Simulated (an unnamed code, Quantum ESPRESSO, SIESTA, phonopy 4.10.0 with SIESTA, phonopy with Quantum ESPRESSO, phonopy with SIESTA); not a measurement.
# Sr3Os (Pm-3m): frozen phonons in the unit cell, part 3 of 3

Is this structure of Sr3Os (Pm-3m) stable at the zone centre, and do the programs agree?

Quantum ESPRESSO 7.5; DFT LDA, plane waves, GBRV ultrasoft pseudopotentials (first level; the others are named where they enter).

So far, highest optical zone-centre mode (no LO-TO term) (cm⁻¹): step 5 (force constants by phonopy, Quantum ESPRESSO LDA (own cell)) 162; step 8 (from forces to phonons, SIESTA LDA DZP (own cell)) 184.

The structure was built from a prototype and need not be the compound's stable phase.

## (12) Force constants by phonopy, SIESTA LDA SZP (own cell)

Level of this step: DFT LDA, numerical atomic orbitals (SZP), PseudoDojo norm-conserving pseudopotentials converted to PSML (phonopy 4.10.0 with SIESTA).

Input file phonons.py:

```python
import numpy as np
import phonopy

ph = phonopy.load('phonopy_disp.yaml', produce_fc=False, is_nac=False)
f = np.load('forces.npy')
ph.forces = f - f.mean(axis=1, keepdims=True)
ph.produce_force_constants()
ph.symmetrize_force_constants()
ph.run_qpoints([[0, 0, 0]])
print('THz', np.round(ph.qpoints.frequencies[0], 3))
ph.set_irreps([0, 0, 0], degeneracy_tolerance=0.05)
ph.show_irreps()
```

Started as:

```console
$ python phonons.py
```

What it wrote:

```text
THz [-0.     0.     0.     0.981  0.981  0.981  0.987  0.987  0.987  4.534
  4.534  4.534]

-------------------------------
  Irreducible representations
-------------------------------
q-point: [0. 0. 0.]
Point group: m-3m
Point group at q-point: m-3m

Original rotation matrices:

     1         2         3         4         5         6
 --------  --------  --------  --------  --------  --------
  1  0  0  -1  0  0   0 -1  0   0  1  0  -1  0  0   1  0  0
  0  1  0   0 -1  0   1  0  0  -1  0  0   0 -1  0   0  1  0
  0  0  1   0  0 -1   0  0  1   0  0 -1   0  0  1   0  0 -1

     7         8         9        10        11        12
 --------  --------  --------  --------  --------  --------
[...]
13        14        15        16        17        18
 --------  --------  --------  --------  --------  --------
[...]
37        38        39        40        41        42
[...]
43        44        45        46        47        48
[...]
Transformation matrix:

 1.000  0.000  0.000
 0.000  1.000  0.000
 0.000  0.000  1.000
[...]
C4^2       sgh       C2        sgd       C3        S6
[...]
C2        sgd       C3        S6        C4        S4
[...]
C3        S6        C2        sgd       C3        S6
[...]
C4        S4        C3        S6        C4        S4
[...]
C3        S6        C2        sgd       C3        S6
 --------  --------  --------  --------  --------  --------
[...]
C2        sgd       C3        S6        C4        S4
 --------  --------  --------  --------  --------  --------
[...]
0  0 -1   0  0  1   0  0 -1   0  0  1   0  0 -1   0  0  1
  0 -1  0   0  1  0  -1  0  0   1  0  0   0  1  0   0 -1  0

Character table:

  1 (  -0.000): T1u
    ( 3,   0.0) ( 3, 180.0) ( 1,   0.0) ( 1, 180.0) ( 1, 180.0) ( 1,   0.0)
    ( 1,   0.0) ( 1, 180.0) ( 1, 180.0) ( 1,   0.0) ( 1, 180.0) ( 1,   0.0)
    ( 1, 180.0) ( 1,   0.0) ( 1, 180.0) ( 1,   0.0) ( 0,   0.0) ( 0,   0.0)
[...]
4 (   0.981): Not found. Try adjusting tolerance value in IRREPS.
[...]
10 (   4.534): T1u
[...]
( 0,   0.0) ( 0,   0.0) ( 1, 180.0) ( 1,   0.0) ( 0,   0.0) ( 0,   0.0)
    ( 1, 180.0) ( 1,   0.0) ( 0,   0.0) ( 0,   0.0) ( 1,   0.0) ( 1, 180.0)
```

Numbers from this step:

| Item | Value |
| --- | --- |
| highest optical zone-centre mode (no LO-TO term) | 151.2 cm⁻¹ |
| lowest optical zone-centre mode | 32.71 cm⁻¹ |

No LO-TO term; unit eigenvectors of the mass-weighted matrix. The modes at Γ (shares of kinetic energy by element, %):

```tsv
mode	frequency (cm⁻¹)	Os %	Sr %
1	0.0	42	58
2	0.0	42	58
3	0.0	42	58
4	32.7	58	42
5	32.7	58	42
6	32.7	58	42
7	32.9	0	100
8	32.9	0	100
9	32.9	0	100
10	151.2	0	100
11	151.2	0	100
12	151.2	0	100
```

The highest optical mode goes from 162 cm⁻¹ in the first level to 151 cm⁻¹, in a cell 50.9 % larger, which alone would push it that way.

## (13) The two compared: Quantum ESPRESSO LDA GBRV ultrasoft 40 (own cell) and SIESTA LDA SZP (own cell)

Modes are paired by rank here, not by symmetry.

The SIESTA run has an energy shift of 0.005 Ry.

Worked out from the results:

```
root-mean-square difference : 24.1 cm⁻¹
largest difference          : 38.76 cm⁻¹
```

Mode numbers are those of the first run; the acoustic modes at Γ are left out. Frequencies side by side, by row:

```tsv
q (reciprocal lattice)	mode	Quantum ESPRESSO LDA GBRV ultrasoft 40 (own cell) (cm⁻¹)	SIESTA LDA SZP (own cell) (cm⁻¹)
0 0 0	4	43.47	32.71
0 0 0	5	43.47	32.71
0 0 0	6	43.47	32.71
0 0 0	7	71.68	32.92
0 0 0	8	71.68	32.92
0 0 0	9	71.68	32.92
0 0 0	10	162.4	151.2
0 0 0	11	162.4	151.2
0 0 0	12	162.4	151.2
```

The largest difference on the solved modes is 38.8 cm⁻¹, 24 % of the first level's highest frequency, between 72 and 33 cm⁻¹ as paired by rank. With one functional a miss of this size is no scatter between programs: it points to the atomic-orbital basis or the pseudopotentials of the second run.

## (14) All levels side by side

Results are set side by side.

Optical modes at the zone centre, no LO-TO term. Levels:

```tsv
level	volume (Å³/atom)	highest (cm⁻¹)	median (cm⁻¹)	lowest optical (cm⁻¹)	imaginary modes
Quantum ESPRESSO LDA GBRV ultrasoft 40 (own cell)	27.65	162.4	71.7	43.5	0
SIESTA LDA DZP (own cell)	37.94	183.8	79.4	35.1	0
SIESTA LDA SZP (own cell)	41.74	151.2	32.9	32.7	0
```

The highest mode spans 151.2 to 183.8 cm⁻¹ over the rows.

## (15) Outcome

```
space group after relaxation                                                       : Pm-3m
highest and lowest optical mode, Quantum ESPRESSO LDA GBRV ultrasoft 40 (own cell) : 162 and 44 cm⁻¹
highest and lowest optical mode, SIESTA LDA DZP (own cell)                         : 184 and 35 cm⁻¹
highest and lowest optical mode, SIESTA LDA SZP (own cell)                         : 151 and 33 cm⁻¹
highest optical zone-centre mode (no LO-TO term) (first level)                     : 162.4 cm⁻¹
```

In words: With Quantum ESPRESSO LDA the optical modes of Sr3Os at the zone centre run from 43 to 162 cm⁻¹, so it is stable at Γ. Each in its own relaxed cell, SIESTA LDA DZP misses Quantum ESPRESSO LDA GBRV ultrasoft 40 by 8.6 %, and SIESTA LDA SZP, the farthest, misses it by 15 % of its highest frequency (root mean square). SIESTA LDA DZP (own cell) and SIESTA LDA SZP (own cell) stand 20 % apart by the same measure. The levels ran on unlike k meshes (10×10×10 and 8×8×8), which enters the differences in a metal. Where modes are paired by rank, a crossing of modes can hide larger changes than these shares show. No row of the table has an imaginary mode at the zone centre; other wavevectors were not solved. These are harmonic frequencies at zero temperature: anharmonic shifts and linewidths and thermal expansion are left out. Spin-orbit coupling is left out, which can matter for the heavy elements here. In a metal the frequencies hang on the k mesh and the smearing, most of all near Kohn anomalies. The unnamed code's run uses PAW files made for PBE under another functional. The structure is a hypothetical one, built on a prototype. The electrons are smeared by 0.1 eV in the forces, which acts like an electron temperature; in a metal or semimetal, modes can move by several per cent with it and with the k mesh.

Wall times in the study that this comes from, which may hold more runs than are used here (LDA, Sr3Os, 4 atoms), all on 4 threads of Arm Neoverse V2, shared host:

| program | run | k-mesh | cutoff | basis | supercell | wall time |
| --- | --- | --- | --- | --- | --- | --- |
| unnamed code | SCF | 4×4×4 | 420 eV | – | – | 1.1 s |

[Host names and launcher messages were left out of these logs when they were recorded.]

[Logs are printed without paths, hosts, clocks, repeated set-up lines and the standing remarks that a program may print on its own settings, such as how far it seeks lower states.]

[Hosts, paths, dates, database ids (printed as entryN), source tags and the programs' standing remarks are cut or masked in the printed files.]
